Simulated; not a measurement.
# CuI (Marshite, F-43m) at temperature and pressure, part 2 of 4

Wanted: expansion, heat capacity and stiffness of CuI (Marshite) along isobars.

DFT RPBE, scalar-relativistic, plane waves, PAW.

So far. Step 2 (Probe on a coarse mesh): The start is under 2.4 GPa at this level and looks like an insulator or semiconductor on this mesh.

The database entry behind the starting cell differs from later determinations by our own check (about 0.15 % long (mineral sample)), so it need not match the best structure at ambient conditions.

## Step 4: Relaxing to small residual forces and stress

The thresholds are tightened for a last relaxation ahead of the phonons, and where mesh or smearing change with them the cell follows.

Input file input.yaml:

```yaml
crystal:
  lattice:
    - [0.0, 3.0966242588, 3.0966242588]
    - [3.0966242588, 0.0, 3.0966242588]
    - [3.0966242588, 3.0966242588, 0.0]
  atoms:
    - { symbol: Cu, position: [0.25, 0.25, 0.25] }
    - { symbol: I, position: [0.0, 0.0, 0.0] }
kpoints:
  mp_grid: { grid: [8, 8, 8] }
hamiltonian:
  xc: rpbe
scf:
  occupations: { method: fixed }
output:
  forces: true
  stress: true
  eigenvalues: true
  write_density: true
  write_potential: true
  elf: true
  volumetric_format: npy
relax:
  adjacent_minimum: "off"
  f_tol: 0.001
  max_steps: 60
  cell: { stress_tol: 0.01 }
```

On the command line:

```bash
$ dft run input.yaml --threads 4 --pin off --max-ram 8192MiB --backend cpu --events-out ev --progress --plain --runs-dir out
```

Numbers of over 12 decimals in the logs are rounded to 6 here.

The program printed:

```text
[...]
Crystal: 2 atoms, lattice volume = 59.388 Å³
Basis set: ecut = 420 eV, 1211 PW (Γ), exchange–correlation on 60×60×60 points (8 copies of the dense FFT grid, shifted against one another)
Bands: 22, of which v1, the nominal top of the filled ones, is band 18 counted from 1 (17 counted from 0)
Symmetry: 24 space group operations
[...]
k-points: 29 of 512 (time reversal used)
[...]
SCF iter   1: F=—  HF=-14152.714212 eV  |F-HF|=—  |Δ(HF+E_count)|=         —  Δρ=6.30e-3  dr2=1.34e-2  ethr=1.77e-3  ⟨swp⟩=5.0  Hψ=2608  notcnv=0  defer=51
[...]
SCF iter   6: F=-14152.712195 eV  HF=-14152.712195 eV  |F-HF|=5.82e-8  |Δ(HF+E_count)|=   1.46e-7  Δρ=9.21e-6  dr2=3.56e-8  ethr=2.78e-10  ⟨swp⟩=13.1  Hψ=5263  notcnv=0
SCF 1 converged in 6 iterations: F = -14152.712195 eV  dr2 = 3.56e-8
[...]
relax step   1: F+E_penalty+E_count = -14152.71219528 eV  Δ(F+E_penalty+E_count) = +0.000e0 eV  max|allowed force component| = 6.014e-17 eV/Å  Δτ_max = 0.0000 Å  P = +0.021 GPa  Ω = 59.388 Å³  (6 SCF iters, dr2 threshold 1.00e-7 eV, accepted)
Crystal: 2 atoms, lattice volume = 59.424 Å³
[...]
SCF iter   5: F=-14152.712187 eV  HF=-14152.712187 eV  |F-HF|=2.31e-10  |Δ(HF+E_count)|=   3.44e-9  Δρ=3.93e-7  dr2=5.27e-11  ethr=3.13e-12  ⟨swp⟩=9.7  Hψ=4263  notcnv=0
SCF 2 converged in 5 iterations: F = -14152.712187 eV  dr2 = 5.27e-11
relax step   2: F+E_penalty+E_count = -14152.71218697 eV  Δ(F+E_penalty+E_count) = +8.304e-6 eV  max|allowed force component| = 1.041e-17 eV/Å  Δτ_max = 0.0000 Å  P = +0.002 GPa  Ω = 59.424 Å³  energy of the carried Pulay correction = -1.098e-5 eV  (5 SCF iters, dr2 threshold 1.13e-9 eV, accepted)
[...]
SCF iter   1: F=—  HF=-14152.712198 eV  |F-HF|=—  |Δ(HF+E_count)|=         —  Δρ=4.13e-6  dr2=5.65e-9  ethr=6.27e-7  ⟨swp⟩=3.1  Hψ=4110  notcnv=0  defer=56
eigensolver tolerance schedule: the retry pair's looser diagonalisation over-reported the residual by 39934.40 of it (diagonalisation noise at an unbounded share of the residual, at the tolerance the schedule requests for it); recorded, not acted on — ethr = c·dr2/N_el stays at c = 1.0e-1
SCF iter   2: F=—  HF=-14152.712195 eV  |F-HF|=—  |Δ(HF+E_count)|=   2.94e-6  Δρ=7.40e-6  dr2=2.00e-8  ethr=1.57e-11  ⟨swp⟩=4.0  Hψ=1818  notcnv=0  defer=53
[...]
SCF iter   6: F=-14152.712195 eV  HF=-14152.712195 eV  |F-HF|=3.64e-12  |Δ(HF+E_count)|=  3.64e-12  Δρ=2.70e-8  dr2=2.08e-13  ethr=1.00e-12  ⟨swp⟩=8.3  Hψ=3757  notcnv=0
SCF 3 converged in 6 iterations: F = -14152.712195 eV  dr2 = 2.08e-13
relax step   3: F+E_penalty+E_count = -14152.71219466 eV  Δ(F+E_penalty+E_count) = -7.681e-6 eV  max|allowed force component| = 8.095e-18 eV/Å  Δτ_max = 0.0000 Å  P = +0.002 GPa  Ω = 59.424 Å³  stress off target by 2.14e-3 GPa  SCF on the basis re-selected at this cell (its energy is not comparable with the rows above)  (6 SCF iters)
[...]
SCF converged after 6 iterations
Free energy (F): -14152.712195 eV
[...]
Internal energy: -14152.712195 eV  (E = F + TS)
E sigma→0 (E₀):  -14152.712195 eV
Fermi energy:    7.403209 eV
[...]
--- Stress (GPa, compression-positive) ---
        0.002138      -0.000000      -0.000000
       -0.000000       0.002138      -0.000000
       -0.000000       0.000000       0.002138
  P = ⅓ Tr σ = 0.0021 GPa (0.021 kbar)
--- Band table (eV; the first three rows and the last of 29) ---
  k-point 0: bands = [... 14 lower, 5.8295, 7.4032, 7.4032, 7.4032, 8.5070, 12.3693, 12.3693, 12.3693]
  k-point 1: bands = [... 14 lower, 5.8245, 6.8797, 7.3064, 7.3064, 9.1494, 12.2750, 12.5678, 12.5678]
  k-point 2: bands = [... 14 lower, 5.8228, 6.3276, 7.0902, 7.0902, 9.6350, 12.8584, 12.8856, 12.8856]
  k-point 28: bands = [... 14 lower, 5.8113, 5.9041, 6.0480, 6.3541, 11.6740, 12.1792, 13.4208, 13.9394]
--- Relaxed structure (2 steps of the walk, 2 accepted, 1 SCFs on fresh bases) ---
[...]
cell:  # Å, volume = 59.4242 Å³
    - [0, 3.097260, 3.097260]
    - [3.097260, 0, 3.097260]
    - [3.097260, 3.097260, 0]
  atoms:
    - { symbol: Cu, position: [0.25, 0.25, 0.25] }
    - { symbol: I, position: [0, 0, 0] }
```

Elapsed: 3.9 s, on 4 threads of Intel Xeon Platinum 8375C at 2.90GHz (Ice Lake), shared host; peak memory 0.48 GiB; 14 s of CPU time.

Little changed from the start: no atom moved by 0.005 Å and no cell edge by 0.1 %.

Numbers from this step:

* pressure: 0.002138 GPa
* gap on the k-mesh: 1.104 eV
* volume per atom: 29.71 Å³

Valence density in the ac plane of a cell with a along [110], b along [-110] and c along [001] of the cube at fractional y = 0.000, with atoms of Cu and I within 0.2 Å of it. It is the smooth field of the valence electrons, not physical close to the nuclei.

Ten steps, logarithmic in the rise over the least value, from '0' (0 e/Å³) to '9' (44 e/Å³), each cell a mean:
```
7521000001267742100001247
4321111111234421111111124
2111246421112111135531111
0001389831000000269962000
0001489831000000269962000
0000246420000000135531000
0000012100000000011110000
0000000000000000000000000
0000000000000000000000000
0000000000000000000000000
0000000000000000000000000
0000000000000000000000000
0000000000000000000000000
1100000000011100000000001
2210000000122211000000112
6421000001246531000000135
7631000001367742100001247
```
Columns run along a (8.8 Å), rows up along c (6.2 Å), edges of the conventional cell, whose origin can differ from the input's. Atoms in or near the plane, at fractional coordinates: Cu at (0.75, 0.75), Cu at (0.25, 0.75), I at (0.50, 0.00), I at (0.00, 0.00).

Electrostatic potential energy in the ac plane of a cell with a along [110], b along [-110] and c along [001] of the cube at fractional y = 0.000, with atoms of Cu and I within 0.2 Å of it. With pseudopotentials it is smooth inside the atoms' cores, unlike the true potential.

Ten even steps from '_' (-39 eV) to '@' (12 eV), each cell a mean:
```
@@##++##@@@@@@@@@@##++##@@@@++**%%@@@@@@@@%%****@@
**++**%%%%######%%%%**++**++++##%%%%####%%%%##++++
**##%%%%**::..::**%%%%##****##%%%%==....==%%%%##**
%%@@@@%%==______==%%@@@@%%@@@@@@**..____..**@@@@@@
@@@@@@%%--______==%%@@@@@@@@@@@@**..____..**@@@@@@
@@@@@@@@**::..::**@@@@@@@@@@@@@@%%==....==%%@@@@@@
@@@@@@@@%%##**##%%@@@@@@@@@@@@@@@@%%####%%@@@@@@@@
@@@@@@@@@@@@@@@@@@@@@@@@@@@@@@@@@@@@@@@@@@@@@@@@@@
@@@@@@@@@@@@@@@@@@@@@@@@@@@@@@@@@@@@@@@@@@@@@@@@@@
@@@@@@@@@@@@@@@@@@@@@@@@@@@@@@@@@@@@@@@@@@@@@@@@@@
@@@@@@@@@@@@@@@@@@@@@@@@@@@@@@@@@@@@@@@@@@@@@@@@@@
@@@@@@@@@@@@@@@@@@@@@@@@@@@@@@@@@@@@@@@@@@@@@@@@@@
@@@@@@@@@@@@@@@@@@@@@@@@@@@@@@@@@@@@@@@@@@@@@@@@@@
##%%@@@@@@@@@@@@@@@@@@%%##%%%%@@@@@@@@@@@@@@@@%%%%
++++##@@@@@@@@@@@@@@##++++++**%%@@@@@@@@@@@@%%**++
%%**++%%@@@@@@@@@@%%++**%%##++**@@@@@@@@@@@@**++##
@@%%++##@@@@@@@@@@##++%%@@@@****%%@@@@@@@@%%****@@
```
Columns run along a (8.8 Å; values clipped at the 3rd and 97th percentile), rows up along c (6.2 Å), edges of the conventional cell, whose origin can differ from the input's. Atoms in or near the plane, at fractional coordinates: Cu at (0.75, 0.75), Cu at (0.25, 0.75), I at (0.50, 0.00), I at (0.00, 0.00).

ELF in the ac plane of a cell with a along [110], b along [-110] and c along [001] of the cube at fractional y = 0.000, with atoms of Cu and I within 0.2 Å of it. It is the smooth field of the valence electrons, not physical close to the nuclei.

Values, 9 rows by 16 columns, each cell a mean:
```
0.37 0.61 0.51 0.18 0.15 0.38 0.64 0.43 0.37 0.61 0.51 0.18 0.15 0.38 0.64 0.43
0.65 0.55 0.21 0.32 0.41 0.18 0.44 0.65 0.65 0.55 0.21 0.32 0.41 0.18 0.44 0.65
0.29 0.19 0.17 0.43 0.55 0.20 0.17 0.26 0.29 0.19 0.17 0.43 0.55 0.20 0.17 0.26
0.03 0.07 0.14 0.16 0.16 0.15 0.10 0.03 0.03 0.07 0.14 0.16 0.16 0.15 0.10 0.03
0.01 0.02 0.06 0.09 0.10 0.07 0.03 0.01 0.01 0.02 0.06 0.09 0.10 0.07 0.03 0.01
0.04 0.02 0.01 0.02 0.02 0.02 0.02 0.03 0.04 0.02 0.01 0.02 0.02 0.02 0.02 0.03
0.42 0.28 0.08 0.01 0.01 0.05 0.21 0.39 0.42 0.28 0.08 0.01 0.01 0.05 0.21 0.39
0.63 0.65 0.45 0.08 0.04 0.32 0.62 0.64 0.63 0.65 0.45 0.08 0.04 0.32 0.62 0.64
0.34 0.57 0.63 0.21 0.12 0.53 0.63 0.36 0.34 0.57 0.63 0.21 0.12 0.53 0.63 0.36
```
Columns run along a (8.8 Å), rows up along c (6.2 Å), edges of the conventional cell, whose origin can differ from the input's. Atoms in or near the plane, at fractional coordinates: Cu at (0.75, 0.75), Cu at (0.25, 0.75), I at (0.50, 0.00), I at (0.00, 0.00).

The residual pressure is 0.0021 GPa, small enough for phonons.

## Step 5: A faulty attempt

This input was changed on purpose, to see how the program answers.

The cell differs from the one that the last finished run ended in (a 4.380 → 4.818 Å, b 4.380 → 4.818 Å, c 4.380 → 4.818 Å).

Input file input.yaml:

```yaml
crystal:
  lattice:
    - [0.0, 3.4069863472, 3.4069863472]
    - [3.4069863472, 0.0, 3.4069863472]
    - [3.4069863472, 3.4069863472, 0.0]
  atoms:
    - { symbol: Cu, position: [0.25, 0.25, 0.25] }
    - { symbol: I, position: [0.0, 0.0, 0.0] }
kpoints:
  mp_grid: { grid: [8, 8, 8] }
hamiltonian:
  xc: rpbe
scf:
  occupations: { method: fixed }
  max_iter: 80
output:
  eigenvalues: true
phonons:
  method: dfpt
  qmesh: [2, 2, 2]
  thermal_expansion: {}
```

The program printed:

```text
Warning: phonons: the dynamical matrix that this run interpolates holds no multipole term above the dipole-dipole one, and a site of this crystal is no centre of inversion, so its interpolated transverse optical and acoustic branches and sound speeds can stay off near Gamma, and the density of states and the thermodynamics with them. What a run solves at a wave vector of phonons.qpoints, Gamma apart, where the deck admits one, is free of this, and under fd what a larger phonons.supercell samples
The last accepted step is kept in <dir> (removed where the run ends without a failure and the disk answers)
Engine: dft, x86_64-unknown-linux-gnu
Pseudopotentials: kind: paw
Pseudopotential: Cu, paw, valence charge 19, recommended cutoff 420 eV (normal), Cu.paw
Pseudopotential: I, paw, valence charge 17, recommended cutoff 420 eV (normal), I.paw
Functional definition: RPBE
  parameter kappa = 0.804
  parameter beta = 0.066725
  exchange = rpbe_x(kappa = kappa, mu = beta*pi^2/3)
  correlation = pbe_c(beta = beta)
Crystal: 2 atoms, lattice volume = 79.094 Å³
Basis set: ecut = 487.2 eV, 1917 PW (Γ), exchange–correlation on 72×72×72 points (8 copies of the dense FFT grid, shifted against one another)
Bands: 22, of which v1, the nominal top of the filled ones, is band 18 counted from 1 (17 counted from 0)
Symmetry: 24 space group operations
Space group: F-43m (ITA 216), of the structure as read, at distance tolerance 4.3e-5 Å
k-points: 29 of 512 (time reversal used)
Non-local potential: Cu, projectors of the file, l = 0: 3, l = 1: 2, l = 2: 3, l = 3: 1
Non-local potential: I, projectors of the file, l = 0: 2, l = 1: 2, l = 2: 2, l = 3: 2
PAW form: soft (Blöchl's): semilocal exchange-correlation on the pseudo side does not see the compensation charge
PAW frozen core: Cu, regenerated for the run's functional, and the local potential with it (the file was generated under x = pbe(κ = 0.804, μ = 0.219515), c = pbe(β = 0.066725))
PAW frozen core: I, regenerated for the run's functional, and the local potential with it (the file was generated under x = pbe(κ = 0.804, μ = 0.219515), c = pbe(β = 0.066725))
PAW one-centre angular grid: Cu, 590 points (default); XC on 64 Gauss nodes
PAW one-centre angular grid: I, 590 points (default); XC on 64 Gauss nodes
Initial density: superposition of atomic densities (neutral atoms: chi_scale 0, normalization atom), corrected by the library's trained network
Initial wavefunctions: pseudopotential atomic-orbital guess
Functional: x = rpbe, c = pbe(β = 0.066725)
SCF iter   1: F=—  HF=-14152.374301 eV  |F-HF|=—  |Δ(HF+E_count)|=         —  Δρ=4.31e-3  dr2=9.94e-3  ethr=1.77e-3  ⟨swp⟩=5.2  Hψ=2518  notcnv=0  defer=53
[...]
E_paw        = -6514.178600  (= ΣΔE_a)
  E_vpaw       = -905.881131  (= ΣTr[D̂ρ^β])
  E_aug_tail   = 0.000154  (compensation charges beyond the density's cutoff)
  E_ewald      = -3696.301721
  E_core_change = -0.103515  (= ΣΔE_core)
  E_smearing   = -0.000000  (= −TS)
  E_closure    = -0.000000  (closes the sum)
  Σ components = -14152.373427   (vs F -14152.373427, Δ=0.00e0)
--- Forces (eV/Å), atoms counted from 1 ---
  atom   1  Cu    -0.00000000     0.00000000    -0.00000000
  atom   2  I      0.00000000    -0.00000000     0.00000000
  max |Σ_I F_I| component: 2.78e-17 eV/Å
--- Stress (GPa, compression-positive) ---
       -4.134007       0.000000      -0.000000
        0.000000      -4.134007       0.000000
       -0.000000       0.000000      -4.134007
  P = ⅓ Tr σ = -4.1340 GPa (-41.340 kbar)
--- Band table (eV; the first three rows and the last of 29) ---
  k-point 0: bands = [... 14 lower, 3.2597, 4.0761, 4.0761, 4.0761, 4.7272, 9.2648, 9.2648, 9.2648]
  k-point 1: bands = [... 14 lower, 3.2577, 3.7842, 4.0302, 4.0302, 5.2325, 9.0754, 9.3984, 9.3984]
  k-point 2: bands = [... 14 lower, 3.2578, 3.5120, 3.9238, 3.9238, 5.8062, 9.1926, 9.6330, 9.6330]
  k-point 28: bands = [... 14 lower, 3.2997, 3.3015, 3.3657, 3.5664, 7.3660, 8.9428, 9.7915, 10.7237]
── thermal expansion: 3 new cells, 3 in all ──
thermal expansion: relaxation of cell 2
thermal expansion: relaxation of cell 3
── thermal expansion: 3 new cells, 6 in all ──
thermal expansion: relaxation of cell 4
thermal expansion: relaxation of cell 5
thermal expansion: relaxation of cell 6
── thermal expansion: 3 new cells, 9 in all ──
thermal expansion: relaxation of cell 7
thermal expansion: relaxation of cell 8
thermal expansion: relaxation of cell 9
── thermal expansion: 3 new cells, 12 in all ──
[...]
── thermal expansion: 3 new cells, 15 in all ──
[...]
── thermal expansion: 2 new cells, 17 in all ──
[...]
thermal expansion: lower-state search of cell 16
thermal expansion: phonons of cell 16
[...]
thermal expansion: phonons of cell 17
── thermal expansion: 8 new cells, 25 in all ──
[...]
thermal expansion: relaxation of cell 22
thermal expansion: relaxation of cell 23
thermal expansion: relaxation of cell 24
thermal expansion: relaxation of cell 25
thermal expansion: electrons of cell 13
thermal expansion: electrons of cell 14
thermal expansion: electrons of cell 15
thermal expansion: electrons of cell 16
thermal expansion: electrons of cell 17
thermal expansion: electrons of cell 18
thermal expansion: electrons of cell 19
thermal expansion: electrons of cell 20
thermal expansion: electrons of cell 21
this run last wrote the structure of step 1 to <dir>
--- Relaxed structure (1 steps of the walk, 1 accepted, 0 SCFs on fresh bases) ---
  F+E_penalty+E_count = -14152.37342706 eV   max|allowed force component| = 5.551e-17 eV/Å
  atoms:
    - { symbol: Cu, position: [0.250000, 0.250000, 0.250000] }
    - { symbol: I, position: [0.0, 0.0, 0.0] }
--- Thermal expansion: 25 cells in 7 rounds, 0 GPa ---
  no lower state was reached at cell 16
  not told: in the electrons of cell 21: cancelled by the caller after 1 completed SCF iterations
Error: SIGTERM received: cancelled by the caller after 1 completed SCF iterations
[key lines of the parts left out:]
SCF converged after 9 iterations
Free energy (F): -14152.373427 eV
Fermi energy:    4.076117 eV
```

The job ended after 3.5 min (4 threads; peak memory 1.1 GiB).

The run was cut off at the time limit after its SCF cycle had converged; no result of it is taken.

The program's message: “cancelled by the caller after 1 completed SCF iterations”

The fault put into the input: a lattice 10 % too large as the start.

## Step 6: Relaxation under pressure, pressure 2 GPa

The study at pressure needs a start near its own equilibrium, so the cell is first relaxed to that pressure.

Input file input.yaml:

```yaml
crystal:
  lattice:
    - [0.0, 3.0972603156, 3.0972603156]
    - [3.0972603156, 0.0, 3.0972603156]
    - [3.0972603156, 3.0972603156, 0.0]
  atoms:
    - { symbol: Cu, position: [0.25, 0.25, 0.25] }
    - { symbol: I, position: [0.0, 0.0, 0.0] }
kpoints:
  mp_grid: { grid: [8, 8, 8] }
hamiltonian:
  xc: rpbe
scf:
  occupations: { method: fixed }
output:
  forces: true
  stress: true
  eigenvalues: true
relax:
  adjacent_minimum: "off"
  f_tol: 0.001
  max_steps: 60
  cell: { stress_tol: 0.05, p_target: 2.0 }
```

The program printed:

```text
[...]
Crystal: 2 atoms, lattice volume = 59.424 Å³
Basis set: ecut = 420 eV, 1211 PW (Γ), exchange–correlation on 60×60×60 points (8 copies of the dense FFT grid, shifted against one another)
Bands: 22, of which v1, the nominal top of the filled ones, is band 18 counted from 1 (17 counted from 0)
Symmetry: 24 space group operations
[...]
k-points: 29 of 512 (time reversal used)
[...]
k-point 28: bands = [... 14 lower, 6.3529, 6.4721, 6.6369, 6.9700, 12.6502, 12.9332, 14.2492, 14.6789]
--- Relaxed structure (3 steps of the walk, 3 accepted, 1 SCFs on fresh bases) ---
[...]
cell:  # Å, volume = 56.2024 Å³
    - [0, 3.040243, 3.040243]
    - [3.040243, 0, 3.040243]
    - [3.040243, 3.040243, 0]
  atoms:
    - { symbol: Cu, position: [0.25, 0.25, 0.25] }
    - { symbol: I, position: [0, 0, 0] }
[key lines of the parts left out:]
SCF converged after 7 iterations
Free energy (F): -14152.693230 eV
Fermi energy:    8.174294 eV
P = ⅓ Tr σ = 1.9969 GPa (19.969 kbar)
```

Wall time 5.2 s (4 threads); peak memory 0.47 GiB.

The steps of the relaxation:

| step | energy less that of the first step (eV) | largest force component (eV/Å) | pressure (GPa) | volume (Å³) |
| --- | --- | --- | --- | --- |
| 1 | 0.0000 | 0.0000 | 0.00 | 59.42 |
| 2 | 0.0199 | 0.0000 | 2.11 | 56.04 |
| 3 | 0.0178 | 0.0000 | 1.99 | 56.20 |
| 4* | 0.0190 | 0.0000 | 2.00 | 56.20 |

Relaxation steps marked * repeat the geometry before them on a plane-wave basis chosen anew for their cell, so energy and pressure can jump there.

Forces are held to the 24 operations that the run works with; a distortion that breaks them can't arise in this run.

| conventional cell, symmetrised | before | after | change |
| --- | --- | --- | --- |
| a (Å) | 6.195 | 6.080 | -1.8 % |
| b (Å) | 6.195 | 6.080 | -1.8 % |
| c (Å) | 6.195 | 6.080 | -1.8 % |
| volume (Å³/atom) | 29.71 | 28.10 | -5.4 % |

Final coordinates:

```xyz
2
Lattice="0.0000 3.0402 3.0402 3.0402 0.0000 3.0402 3.0402 3.0402 0.0000" Properties=species:S:1:pos:R:3 pbc="T T T"
Cu    1.5201    1.5201    1.5201
I     0.0000    0.0000    0.0000
```

This step gave:

| Item | Value |
| --- | --- |
| pressure | 1.997 GPa |
| gap on the k-mesh | 1.237 eV |
| volume per atom | 28.10 Å³ |

(Part 2 of 4 ends here.)

[Logs are printed without paths, hosts, clocks, repeated set-up lines and the standing remarks that a program may print on its own settings, such as how far it seeks lower states.]

[Hosts, paths, dates, database ids (printed as entryN), source tags and the programs' standing remarks are cut or masked in the printed files.]

[A step with changed settings may run another functional than the one named; its input shows which.]
